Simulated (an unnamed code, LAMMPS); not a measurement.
# Glassy 75Sc2O3-25SiO2 (mol %) (72 atoms): from LDA to hybrid functionals, part 3 of 3

What does exact exchange change in glassy 75Sc2O3-25SiO2 (mol %) (72 atoms)?

unnamed code; Kohn-Sham DFT, PBE, PAW (set soft_2), plane waves.

The cell: 24 Sc, 4 Si and 44 O. The quench rate of 5 K/ps is many orders above laboratory rates. The starting topology of bonds comes from the classical model. Only the Γ point is sampled, in a cell whose shortest periodic width is 10 Å.

So far. Step 6 (Functional LDA): Forces differ from the reference by 109 meV/Å r.m.s., 11 % of their size; the pressure by -9.3 GPa and the gap by -0.10 eV. Step 7 (Functional PBE0): Forces differ from the reference by 123 meV/Å r.m.s., 12 % of their size; the pressure by -4.1 GPa and the gap by +2.4 eV. It took 4.5 min and 22 cycles; the reference's time can't be set against it, since the two runs asked for unlike analyses.

### Step 8. Functional PBEsol

PBEsol restores the gradient expansion of exchange for slowly varying densities and usually gives shorter bonds in solids than PBE.

This step: Kohn-Sham DFT, PBEsol, PAW (set soft_2), plane waves (unnamed code).

File input.yaml:

```yaml
crystal:
  lattice:
    - [9.73579, 0.0, 0.0]
    - [0.0, 9.73579, 0.0]
    - [0.0, 0.0, 9.73579]
  atoms:
    [... the 72 atom lines of step 3 ...]
kpoints:
  mp_grid: { grid: [1, 1, 1] }
hamiltonian:
  xc: pbesol
scf:
  occupations: { method: fixed }
output:
  forces: true
  stress: true
  populations: true
  dos:
    method: { smearing: { sigma: 0.08 } }
    de: 0.1
    projected: { site_lists: { O: [O], Sc: [Sc], Si: [Si] } }
  eigenvalues: true
```

Command:

```
$ dft run input.yaml --threads 4 --pin off --max-ram 8192MiB --backend cpu --events-out ev --progress --plain --runs-dir out
```

Numbers of over 12 decimals in the logs are rounded to 6 here.

Log:

```text
[...]
Crystal: 72 atoms, lattice volume = 922.813 Å³
Basis set: ecut = 420 eV, 17941 PW (Γ), exchange–correlation on 144×144×144 points (8 copies of the dense FFT grid, shifted against one another)
Bands: 344, of which v1, the nominal top of the filled ones, is band 272 counted from 1 (271 counted from 0)
Symmetry: 1 space group operations
[...]
k-points: 1
[...]
SCF iter   1: F=—  HF=-77960.699847 eV  |F-HF|=—  |Δ(HF+E_count)|=         —  Δρ=1.44e-2  dr2=1.67e0  ethr=1.77e-3  ⟨swp⟩=4.0  Hψ=1111  notcnv=0  defer=69
[...]
SCF iter   9: F=—  HF=-77960.304517 eV  |F-HF|=—  |Δ(HF+E_count)|=   5.60e-7  Δρ=7.58e-6  dr2=5.51e-7  ethr=1.13e-9  ⟨swp⟩=2.0  Hψ=426  notcnv=0  defer=64
SCF iter  10: F=-77960.304517 eV  HF=-77960.304517 eV  |F-HF|=6.35e-8  |Δ(HF+E_count)|=   2.21e-7  Δρ=3.23e-6  dr2=9.92e-8  ethr=1.84e-11  ⟨swp⟩=13.0  Hψ=1769  notcnv=0
SCF 1 converged in 10 iterations: F = -77960.304517 eV  dr2 = 9.92e-8
[...]
SCF converged after 10 iterations
Free energy (F): -77960.304517 eV
[...]
Internal energy: -77960.304517 eV  (E = F + TS)
E sigma→0 (E₀):  -77960.304517 eV
Fermi energy:    6.889773 eV
[...]
Σ components = -77960.304517   (vs F -77960.304517, Δ=0.00e0)
--- Forces (eV/Å), atoms counted from 1 ---
  atom   1  Sc     0.22525307     0.03796250     0.05397163
  atom   2  Sc     0.28486672    -1.07517601    -0.24780338
  atom   3  Sc     0.71735073     1.27840346     0.11262584
  atom   4  Sc     1.41112263    -0.49713659    -0.04949074
[...]
atom  72  O     -0.56758503     0.14208247    -0.14122703
  max |Σ_I F_I| component: 2.28e-4 eV/Å
--- Stress (GPa, compression-positive) ---
       -6.469309       1.887213       3.126337
        1.887213      -6.413079      -1.979546
        3.126338      -1.979546      -3.630477
  P = ⅓ Tr σ = -5.5043 GPa (-55.043 kbar)
--- Band table (eV) ---
[...]
--- Löwdin populations: 72 sites ---
  site symbol       q [e]
     0     Sc      9.7402
     1     Sc      9.8704
     2     Sc      9.6966
[...]
71      O      6.7034
  spilling = 0.004881 (of n_electrons = 544.000000)
```

It took 14 s on 4 threads of Arm Neoverse V1, shared host; peak memory 1.3 GiB; 53 s of CPU time.

Forces differ from the reference by 48 meV/Å r.m.s., 4.7 % of their size; the pressure by -4.6 GPa and the gap by -0.039 eV.

### Step 9. Functional B3LYP

B3LYP mixes in a fifth of exact exchange at all ranges, with LYP correlation.

This step: Kohn-Sham DFT, B3LYP, PAW (set soft_2), plane waves (unnamed code).

Changes to input.yaml since step 8:

```diff
@@ -10,3 +10,3 @@
 hamiltonian:
-  xc: pbesol
+  xc: b3lyp
 scf:
```

Log:

```text
[...]
Crystal: 72 atoms, lattice volume = 922.813 Å³
Basis set: ecut = 420 eV, 17941 PW (Γ), exchange–correlation on 144×144×144 points (8 copies of the dense FFT grid, shifted against one another)
Bands: 344, of which v1, the nominal top of the filled ones, is band 272 counted from 1 (271 counted from 0)
Symmetry: 1 space group operations
[...]
k-points: 1
[...]
SCF iter   1: F=—  HF=-79121.033420 eV  |F-HF|=—  |Δ(HF+E_count)|=         —  Δρ=1.65e-2  dr2=1.83e0  ethr=1.77e-3  ⟨swp⟩=7.0  Hψ=1498  notcnv=0
[...]
SCF iter   5: F=—  HF=-79120.595765 eV  |F-HF|=—  |Δ(HF+E_count)|=   1.60e-4  Δρ=4.68e-4  dr2=1.08e-3  ethr=1.21e-6  ⟨swp⟩=3.0  Hψ=925  notcnv=0
SCF iter   6: F=-79120.596117 eV  HF=-79120.596096 eV  |F-HF|=2.13e-5  |Δ(HF+E_count)|=   3.31e-4  Δρ=2.19e-4  dr2=2.41e-4  ethr=1.98e-7  ⟨swp⟩=3.0  Hψ=870  notcnv=0
SCF 1 stopped early in 6 iterations: F = -79120.596117 eV  dr2 = 2.41e-4
[...]
Frozen-core exchange: fock
SCF iter   1: F=—  HF=-79152.703702 eV  |F-HF|=—  |Δ(HF+E_count)|=         —  Δρ=1.44e-2  dr2=3.07e0  ethr=4.43e-7  ⟨swp⟩=9.0  Hψ=2178  notcnv=0
[...]
SCF iter   6: F=—  HF=-79152.039463 eV  |F-HF|=—  |Δ(HF+E_count)|=   5.26e-3  Δρ=3.67e-4  dr2=1.24e-3  ethr=2.65e-7  ⟨swp⟩=5.0  Hψ=1072  notcnv=0
SCF iter   7: F=-79152.039061 eV  HF=-79152.039071 eV  |F-HF|=9.91e-6  |Δ(HF+E_count)|=   3.92e-4  Δρ=6.09e-5  dr2=3.36e-5  ethr=2.25e-7  ⟨swp⟩=3.0  Hψ=851  notcnv=0
SCF 2 stopped early in 7 iterations: F = -79152.039061 eV  dr2 = 3.36e-5
[...]
hybrid outer 1: dexx = +3.613e-1 eV, tail = 2.90e-4 eV
Frozen-core exchange: fock
SCF iter   1: F=—  HF=-79152.038575 eV  |F-HF|=—  |Δ(HF+E_count)|=         —  Δρ=1.08e-4  dr2=1.04e-4  ethr=2.66e-7  ⟨swp⟩=5.0  Hψ=909  notcnv=0
[...]
SCF iter   7: F=—  HF=-79152.038563 eV  |F-HF|=—  |Δ(HF+E_count)|=   6.60e-7  Δρ=2.55e-6  dr2=5.32e-8  ethr=7.39e-12 (applied; sched 1.00e-12)  ⟨swp⟩=10.0  Hψ=1291  notcnv=0
SCF iter   8: F=-79152.038563 eV  HF=-79152.038563 eV  |F-HF|=4.22e-10  |Δ(HF+E_count)|=   1.64e-8  Δρ=6.14e-7  dr2=8.00e-9  ethr=4.22e-12 (applied; sched 1.00e-12)  ⟨swp⟩=4.0  Hψ=942  notcnv=0
SCF 3 converged in 8 iterations: F = -79152.038563 eV  dr2 = 8.00e-9
[...]
Free energy (F): -79152.038564 eV
Frozen-core exchange: fock
[...]
Internal energy: -79152.038564 eV  (E = F + TS)
E sigma→0 (E₀):  -79152.038564 eV
Fermi energy:    6.047977 eV
[...]
Σ components = -79152.038564   (vs F -79152.038564, Δ=1.46e-11)
--- Forces (eV/Å), atoms counted from 1 ---
  atom   1  Sc     0.13961071    -0.03509022     0.09766185
  atom   2  Sc     0.39533138    -1.24656763    -0.30319088
  atom   3  Sc     0.69905806     1.37749161     0.00578505
  atom   4  Sc     1.57635022    -0.60702756    -0.03836383
[...]
atom  72  O     -0.62548693     0.12416643    -0.14902503
  max |Σ_I F_I| component: 3.14e-4 eV/Å
--- Stress (GPa, compression-positive) ---
       -2.887566       2.024936       3.330342
        2.024937      -2.800198      -2.070949
        3.330339      -2.070951       0.215208
  P = ⅓ Tr σ = -1.8242 GPa (-18.242 kbar)
--- Band table (eV) ---
[...]
--- Löwdin populations: 72 sites ---
  site symbol       q [e]
     0     Sc      9.5929
     1     Sc      9.7253
     2     Sc      9.5447
[...]
71      O      6.7982
  spilling = 0.004947 (of n_electrons = 544.000000)
```

The job ended after 3.8 min (4 threads; peak memory 2.9 GiB; 14 min of CPU time).

Forces differ from the reference by 129 meV/Å r.m.s., 13 % of their size; the pressure by -0.96 GPa and the gap by +1.9 eV. It took 3.8 min and 21 cycles; the reference's time can't be set against it, since the two runs asked for unlike analyses.

### Step 10. Cost against change

Differences are against the plane-wave reference (Kohn-Sham DFT, PBE, PAW (set soft_2), plane waves), whose r.m.s. force component is 1.02 eV/Å. Times are for 4 threads of Arm Neoverse V1, shared host. The reference's time includes grids, which some other runs skip.

| run | Δ force, r.m.s. (meV/Å) | share of r.m.s. force (%) | Δ pressure (GPa) | Δ gap (eV) | cycles | time | host memory (GiB) |
| --- | --- | --- | --- | --- | --- | --- | --- |
| reference | - | - | - | - | 10 | 16 s | 1.3 |
| functional HSE06 | 122 | 12.0 | -4.07 | 1.63 | 23 | 4.5 min | 2.9 |
| functional r2SCAN (500 eV) | 99.1 | 9.75 | -3.52 | 0.430 | 10 | 35 s | 2.4 |
| functional LDA | 109 | 10.7 | -9.30 | -0.102 | 11 | 14 s | 1.2 |
| functional PBE0 | 123 | 12.1 | -4.14 | 2.40 | 22 | 4.5 min | 2.9 |
| functional PBEsol | 48.0 | 4.72 | -4.64 | -0.0393 | 10 | 14 s | 1.3 |
| functional B3LYP | 129 | 12.7 | -0.956 | 1.90 | 21 | 3.8 min | 2.9 |

### Step 11. What the reference run shows

The comparisons rest on this run, so its electronic structure is set out here.

Neighbours are counted within 2.76 Å (O-Sc), 2.12 Å (O-Si).

Length of the force by element and coordination:

| element | coordination | atoms | mean length of the force (eV/Å) | spread | least | most |
| --- | --- | --- | --- | --- | --- | --- |
| O | all | 44 | 1.38 | 1.13 | 0.210 | 5.8 |
| O | 2 | 1 | 3.57 | 0 | 3.57 | 3.57 |
| O | 3 | 27 | 1.55 | 1.29 | 0.210 | 5.8 |
| O | 4 | 15 | 0.938 | 0.370 | 0.316 | 1.63 |
| O | 5 | 1 | 1.13 | 0 | 1.13 | 1.13 |
| Sc | all | 24 | 1.19 | 0.519 | 0.21 | 2.82 |
| Sc | 4 | 1 | 1.05 | 0 | 1.05 | 1.05 |
| Sc | 5 | 11 | 0.970 | 0.350 | 0.21 | 1.43 |
| Sc | 6 | 11 | 1.42 | 0.599 | 0.356 | 2.82 |
| Sc | 7 | 1 | 1.05 | 0 | 1.05 | 1.05 |
| Si | all | 4 | 3.11 | 1.08 | 1.95 | 4.53 |

Löwdin charges by element and coordination (they lack the spilled electrons, 0.035 e an atom on average):

| element | coordination | atoms | mean charge (e) | spread | least | most |
| --- | --- | --- | --- | --- | --- | --- |
| O | all | 44 | -0.756 | 0.0328 | -0.837 | -0.686 |
| O | 2 | 1 | -0.811 | 0 | -0.811 | -0.811 |
| O | 3 | 27 | -0.765 | 0.0349 | -0.837 | -0.686 |
| O | 4 | 15 | -0.738 | 0.0164 | -0.772 | -0.711 |
| O | 5 | 1 | -0.746 | 0 | -0.746 | -0.746 |
| Sc | all | 24 | 1.22 | 0.0589 | 1.09 | 1.32 |
| Sc | 4 | 1 | 1.22 | 0 | 1.22 | 1.22 |
| Sc | 5 | 11 | 1.25 | 0.0449 | 1.15 | 1.32 |
| Sc | 6 | 11 | 1.18 | 0.0529 | 1.09 | 1.27 |
| Sc | 7 | 1 | 1.28 | 0 | 1.28 | 1.28 |
| Si | all | 4 | 1.65 | 0.0062 | 1.64 | 1.66 |

States in the cell by windows of 1 eV, zero at the Fermi level; the larger projections on atomic orbitals stand beside the total:

| from (eV) | to (eV) | total | O p | Sc d |
| --- | --- | --- | --- | --- |
| -10 | -7 | 0.0 | 0.0 | 0.0 |
| -7 | -6 | 8.0 | 5.3 | 0.4 |
| -6 | -5 | 1.7 | 1.3 | 0.1 |
| -5 | -4 | 22.3 | 16.8 | 1.9 |
| -4 | -3 | 49.5 | 38.8 | 7.4 |
| -3 | -2 | 66.3 | 53.6 | 10.0 |
| -2 | -1 | 67.7 | 58.4 | 7.1 |
| -1 | 0 | 46.5 | 42.6 | 2.9 |
| 0 | 1 | 2.1 | 1.9 | 0.1 |
| 1 | 3 | 0.0 | 0.0 | 0.0 |
| 3 | 4 | 26.4 | 1.9 | 22.9 |
| 4 | 5 | 65.0 | 5.0 | 56.7 |

The curve was stored every 0.100 eV, coarse against its broadening of 0.08 eV, so these counts are rough.

With fixed occupations the program's Fermi level is the highest filled level; weight inside the gap is the broadening of levels at its edges.

Between -26 and -10 eV lie 119 more states.

The stored curve holds about 383 of the 544 electrons; the rest, give or take the few that broadening carries across the Fermi level, lie in deeper levels below its range.

The levels nearest the highest filled one (over half full), pooled over k-points and spins:

| level less the highest filled one (eV) | occupation |
| --- | --- |
| -0.361 | 2 |
| -0.319 | 2 |
| -0.266 | 2 |
| -0.214 | 2 |
| -0.0812 | 2 |
| 0 | 2 |
| 3.26 | 0 |
| 3.29 | 0 |
| 3.37 | 0 |
| 3.52 | 0 |
| 3.56 | 0 |
| 3.58 | 0 |

Valence density in the bc plane at fractional x = 0.000, with atoms of Sc and Si and O within 0.2 Å of it. It is the smooth field of the valence electrons, not physical close to the nuclei.

Ten even steps from '0' (0.0 e/Å³) to '9' (7.1 e/Å³), each cell a mean:
```
000001000158510399610110000
000000000023100156311352000
000000000000000011001463000
000000000000000110000121000
000000000000002551000000000
000000000000003772002320000
000000000000001331027961000
000011000000000000038961001
410122100000000000013420135
720011000000000000000000159
410000000000000001110000035
000012100000000002431000001
000037510000000001321000000
000149720000000000100000000
000013310000000000000000000
000000000000000000000000000
000000000000000000000000000
000000001000000000000000000
000000011100000000000000001
310000011000000000111000124
620000000000000000111000149
410023200000000000000000036
100157410011100012100000001
000035310146410278510000000
```
Columns run along b (9.7 Å), rows up along c (9.7 Å). Atoms in or near the plane, at fractional coordinates: Sc at (0.63, 0.98), Sc at (0.78, 0.69), Si at (0.34, 0.35), O at (0.41, 0.98), O at (0.98, 0.13), O at (0.20, 0.44), O at (0.98, 0.59).

Electrostatic potential energy in the bc plane at fractional x = 0.000, with atoms of Sc and Si and O within 0.2 Å of it. With pseudopotentials it is smooth inside the atoms' cores, unlike the true potential.

Ten even steps from '_' (-45 eV) to '@' (13 eV), each cell a mean:
```
@@@@%%##******%%@@##::..--####--____..++%%%%%%@@@@@@@@
@@@@@@@@%%%%%%@@@@@@**++##%%%%++::..--##%%==--++@@@@@@
@@@@@@@@@@@@@@@@@@@@@@@@@@@@@@%%##**##%%%%--::==@@@@@@
@@@@@@@@@@@@@@@@@@@@@@@@@@@@@@%%##%%@@@@@@##**%%@@@@@@
@@@@@@@@@@@@@@@@@@@@@@@@@@@@**::--##@@%%%%##%%@@@@@@@@
@@@@@@@@@@@@@@@@@@@@@@@@@@@@++....++%%**==--++##@@@@@@
@@@@@@%%####%%@@@@@@@@@@@@@@%%++++%%##==____..++%%@@@@
@@@@%%**++++##%%@@@@@@@@@@@@@@@@@@@@##==____..++%%@@%%
==%%%%**====**%%@@@@@@@@@@@@@@@@@@@@%%**--::==##%%++--
..**%%##++++##%%@@@@@@@@@@@@@@@@@@@@@@%%######%%%%--__
==%%@@%%%%%%%%@@@@@@@@@@@@@@@@@@@@%%####@@@@@@@@@@++::
%%@@@@@@%%**##@@@@@@@@@@@@@@@@@@@@**--==%%@@@@@@@@@@%%
@@@@@@%%==..::##%%%%%%@@@@@@@@@@@@##==++%%@@@@@@@@@@@@
@@@@@@%%--__..++++==++%%@@@@@@@@@@@@%%@@@@@@@@@@@@@@@@
@@@@@@@@##==++==..__..**%%@@@@@@@@@@@@@@@@@@@@@@@@@@@@
@@@@@@@@@@@@%%==______++%%@@@@@@@@@@@@@@@@@@%%%%%%%%@@
@@@@@@@@@@@@%%**::..--##%%@@@@@@@@@@@@@@@@%%++--==**%%
@@@@@@@@@@@@@@%%##**##%%@@@@@@@@@@@@@@@@@@##::____--##
@@@@@@@@@@@@@@%%##%%@@@@@@@@@@@@@@@@@@@@%%##::____--##
++%%@@@@@@@@@@%%%%@@@@@@@@@@@@@@@@@@%%**##%%++--====--
::**@@%%######%%@@@@@@@@@@@@@@@@@@@@@@%%%%@@%%%%##--__
--##%%##==::==##%%@@@@@@@@@@@@%%%%%%%%@@@@@@@@@@@@++::
%%@@%%++..__..++%%@@%%##%%@@%%##++==**%%@@@@@@@@@@@@%%
@@@@%%**--..--**%%%%--::==%%##==____::**%%@@@@@@@@@@@@
```
Columns run along b (9.7 Å; values clipped at the 3rd and 97th percentile), rows up along c (9.7 Å). Atoms in or near the plane, at fractional coordinates: Sc at (0.63, 0.98), Sc at (0.78, 0.69), Si at (0.34, 0.35), O at (0.41, 0.98), O at (0.98, 0.13), O at (0.20, 0.44), O at (0.98, 0.59).

Mean Löwdin charges: O -0.76, Sc +1.22, Si +1.65 e (they miss 0.47 % of the electrons, so they add up to more than the cell's charge). The largest share in the top eV of filled states is O p (92 % of the projected weight), and in the lowest eV of empty states Sc d (89 % of the projected weight).

### Step 12. Local order

Bonds and neighbours are counted at the geometry of the runs.

Density 3.41 g/cm³, 12.82 Å³ an atom.

Pair distribution functions g(r), in bins of 0.2 Å:

| r (Å) | total | O-O | O-Sc | O-Si | Sc-Sc | Sc-Si | Si-Si |
| --- | --- | --- | --- | --- | --- | --- | --- |
| 1.50 | 0.47 | 0.00 | 0.00 | 6.95 | 0.00 | 0.00 | 0.00 |
| 1.70 | 0.40 | 0.00 | 0.00 | 5.92 | 0.00 | 0.00 | 0.00 |
| 1.90 | 0.07 | 0.00 | 0.18 | 0.00 | 0.00 | 0.00 | 0.00 |
| 2.10 | 3.16 | 0.00 | 7.76 | 0.00 | 0.00 | 0.00 | 0.00 |
| 2.30 | 0.69 | 0.00 | 1.70 | 0.00 | 0.00 | 0.00 | 0.00 |
| 2.50 | 0.46 | 0.87 | 0.33 | 0.00 | 0.00 | 0.00 | 0.00 |
| 2.70 | 0.73 | 1.89 | 0.05 | 0.00 | 0.00 | 0.00 | 0.00 |
| 2.90 | 1.09 | 2.56 | 0.17 | 0.00 | 0.60 | 0.00 | 0.00 |
| 3.10 | 1.04 | 1.81 | 0.32 | 0.66 | 1.20 | 1.58 | 0.00 |
| 3.30 | 1.27 | 1.33 | 0.48 | 0.38 | 3.16 | 5.26 | 0.00 |
| 3.50 | 1.05 | 1.02 | 0.61 | 1.21 | 2.38 | 1.89 | 0.00 |
| 3.70 | 1.06 | 0.69 | 0.96 | 2.12 | 2.04 | 1.13 | 0.00 |
| 3.90 | 0.91 | 0.55 | 1.19 | 0.55 | 1.25 | 0.76 | 3.06 |
| 4.10 | 0.95 | 0.79 | 1.06 | 1.73 | 0.98 | 0.00 | 0.00 |
| 4.30 | 0.86 | 0.66 | 1.12 | 1.26 | 0.34 | 0.82 | 0.00 |
| 4.50 | 1.13 | 0.75 | 1.56 | 1.65 | 0.50 | 1.33 | 0.00 |
| 4.70 | 1.10 | 0.78 | 1.67 | 0.85 | 0.28 | 0.70 | 4.25 |

Bonds by pair of elements; cutoffs follow the first minimum of g(r), held within bounds set by covalent radii, and pairs that aren't listed don't count as bonded:

| pair A-B | cutoff (Å) | bonds | mean length (Å) | spread (Å) | shortest (Å) | B about A | A about B |
| --- | --- | --- | --- | --- | --- | --- | --- |
| O-Sc | 2.76 | 132 | 2.15 | 0.125 | 1.96 | 3 | 5.5 |
| O-Si | 2.12 | 16 | 1.61 | 0.067 | 1.50 | 0.364 | 4 |

How many atoms have how many bonded neighbours:

| element | mean | 2 | 3 | 4 | 5 | 6 | 7 |
| --- | --- | --- | --- | --- | --- | --- | --- |
| O | 3.36 | 1 | 27 | 15 | 1 | 0 | 0 |
| Sc | 5.5 | 0 | 0 | 1 | 11 | 11 | 1 |
| Si | 4 | 0 | 0 | 4 | 0 | 0 | 0 |

Counting bonds as in the table, 61 % of O atoms have 3, 46 % of Sc atoms have 5 and as many 6 and all Si atoms have 4 bonded neighbours.

A closer look about O41, which has 5 bonded neighbours where the commonest count for O is 3: 15 atoms, nearest first, numbered in the order of the input, with positions taken from that point.

| atom | x | y | z | distance (Å) | bonds | Löwdin charge (e) | Fx | Fy | Fz (eV/Å) |
| --- | --- | --- | --- | --- | --- | --- | --- | --- | --- |
| O41 | 0.00 | 0.00 | 0.00 | 0.00 | 5 | -0.75 | 0.31 | -0.97 | 0.48 |
| Sc2 | 0.16 | -2.09 | -0.13 | 2.10 | 5 | 1.15 | 0.31 | -1.13 | -0.27 |
| Sc21 | -1.34 | 0.05 | -1.64 | 2.12 | 6 | 1.13 | 0.91 | -0.32 | -0.53 |
| Sc19 | -0.01 | 2.08 | 0.53 | 2.14 | 6 | 1.09 | -0.57 | 1.72 | 1.00 |
| Sc4 | 2.14 | 0.19 | 0.49 | 2.20 | 6 | 1.25 | 1.47 | -0.53 | -0.08 |
| Sc8 | -1.82 | -0.35 | 1.69 | 2.51 | 6 | 1.21 | 0.31 | -0.17 | -0.04 |
| O32 | 1.07 | 1.23 | 2.06 | 2.62 | 3 | -0.78 | -0.13 | -1.08 | -2.11 |
| O40 | -1.22 | 2.09 | -1.12 | 2.67 | 4 | -0.71 | -0.45 | 0.53 | -1.10 |
| O48 | 1.56 | -1.90 | 1.31 | 2.79 | 3 | -0.79 | -0.34 | 3.21 | -2.23 |
| O52 | -0.99 | -1.98 | -1.76 | 2.83 | 3 | -0.75 | 0.20 | -0.33 | -0.66 |
| O55 | -2.86 | 0.03 | -0.06 | 2.86 | 4 | -0.75 | -0.37 | 0.42 | -0.25 |
| O56 | 0.24 | 0.57 | -2.91 | 2.97 | 3 | -0.76 | 0.25 | 0.88 | -0.24 |
| O50 | -1.39 | -2.42 | 1.16 | 3.02 | 3 | -0.73 | 0.12 | -0.08 | -0.37 |
| O47 | 1.92 | 2.34 | -0.13 | 3.03 | 4 | -0.74 | 0.70 | -1.06 | -0.60 |
| O33 | -1.65 | 1.88 | 1.72 | 3.03 | 4 | -0.75 | -1.19 | -0.45 | 0.13 |

The column of bonds counts only the pairs O-Sc within 2.76 Å, O-Si within 2.12 Å; other neighbours, such as metal atoms beside each other in a compound, aren't counted, and periodic images can show an atom twice.

### Step 13. What came out

```
free energy per atom                             : -1095.7362 eV/atom
pressure                                         : -0.8682 GPa
r.m.s. force component                           : 1.017 eV/Å
gap (highest filled to lowest empty level) : 3.26 eV
wall time of the 7 DFT runs                      : 14 min
```

**Reading.** In order of size, the gap is 3.16 eV (LDA), 3.22 eV (PBEsol), 3.26 eV (PBE), 3.69 eV (r2SCAN), 4.89 eV (HSE06), 5.16 eV (B3LYP) and 5.65 eV (PBE0). Among the changes of functional, dispersion, potentials or spin set against this reference, functional B3LYP moves the forces most, by 129 meV/Å r.m.s. (13 %). The gap changes by +1.63 eV with HSE06.

Between filled and empty levels lie 3.26 eV (at Γ alone); a semilocal functional tends to put such gaps too low. In a disordered cell it changes from sample to sample, and tail or defect levels can set it. Counting bonds as in the table, 61 % of O atoms have 3, 46 % of Sc atoms have 5 and as many 6 and all Si atoms have 4 bonded neighbours.

What to keep in mind: The force components of 1.0 eV/Å r.m.s. hold both thermal displacement and the mismatch between the potential that made the cell and DFT. The pressure of a single frame lacks the kinetic term.

[Logs are printed without paths, hosts, clocks, repeated set-up lines and the standing remarks that a program may print on its own settings, such as how far it seeks lower states.]

[Hosts, paths, dates, database ids (printed as entryN), source tags and the programs' standing remarks are cut or masked in the printed files.]
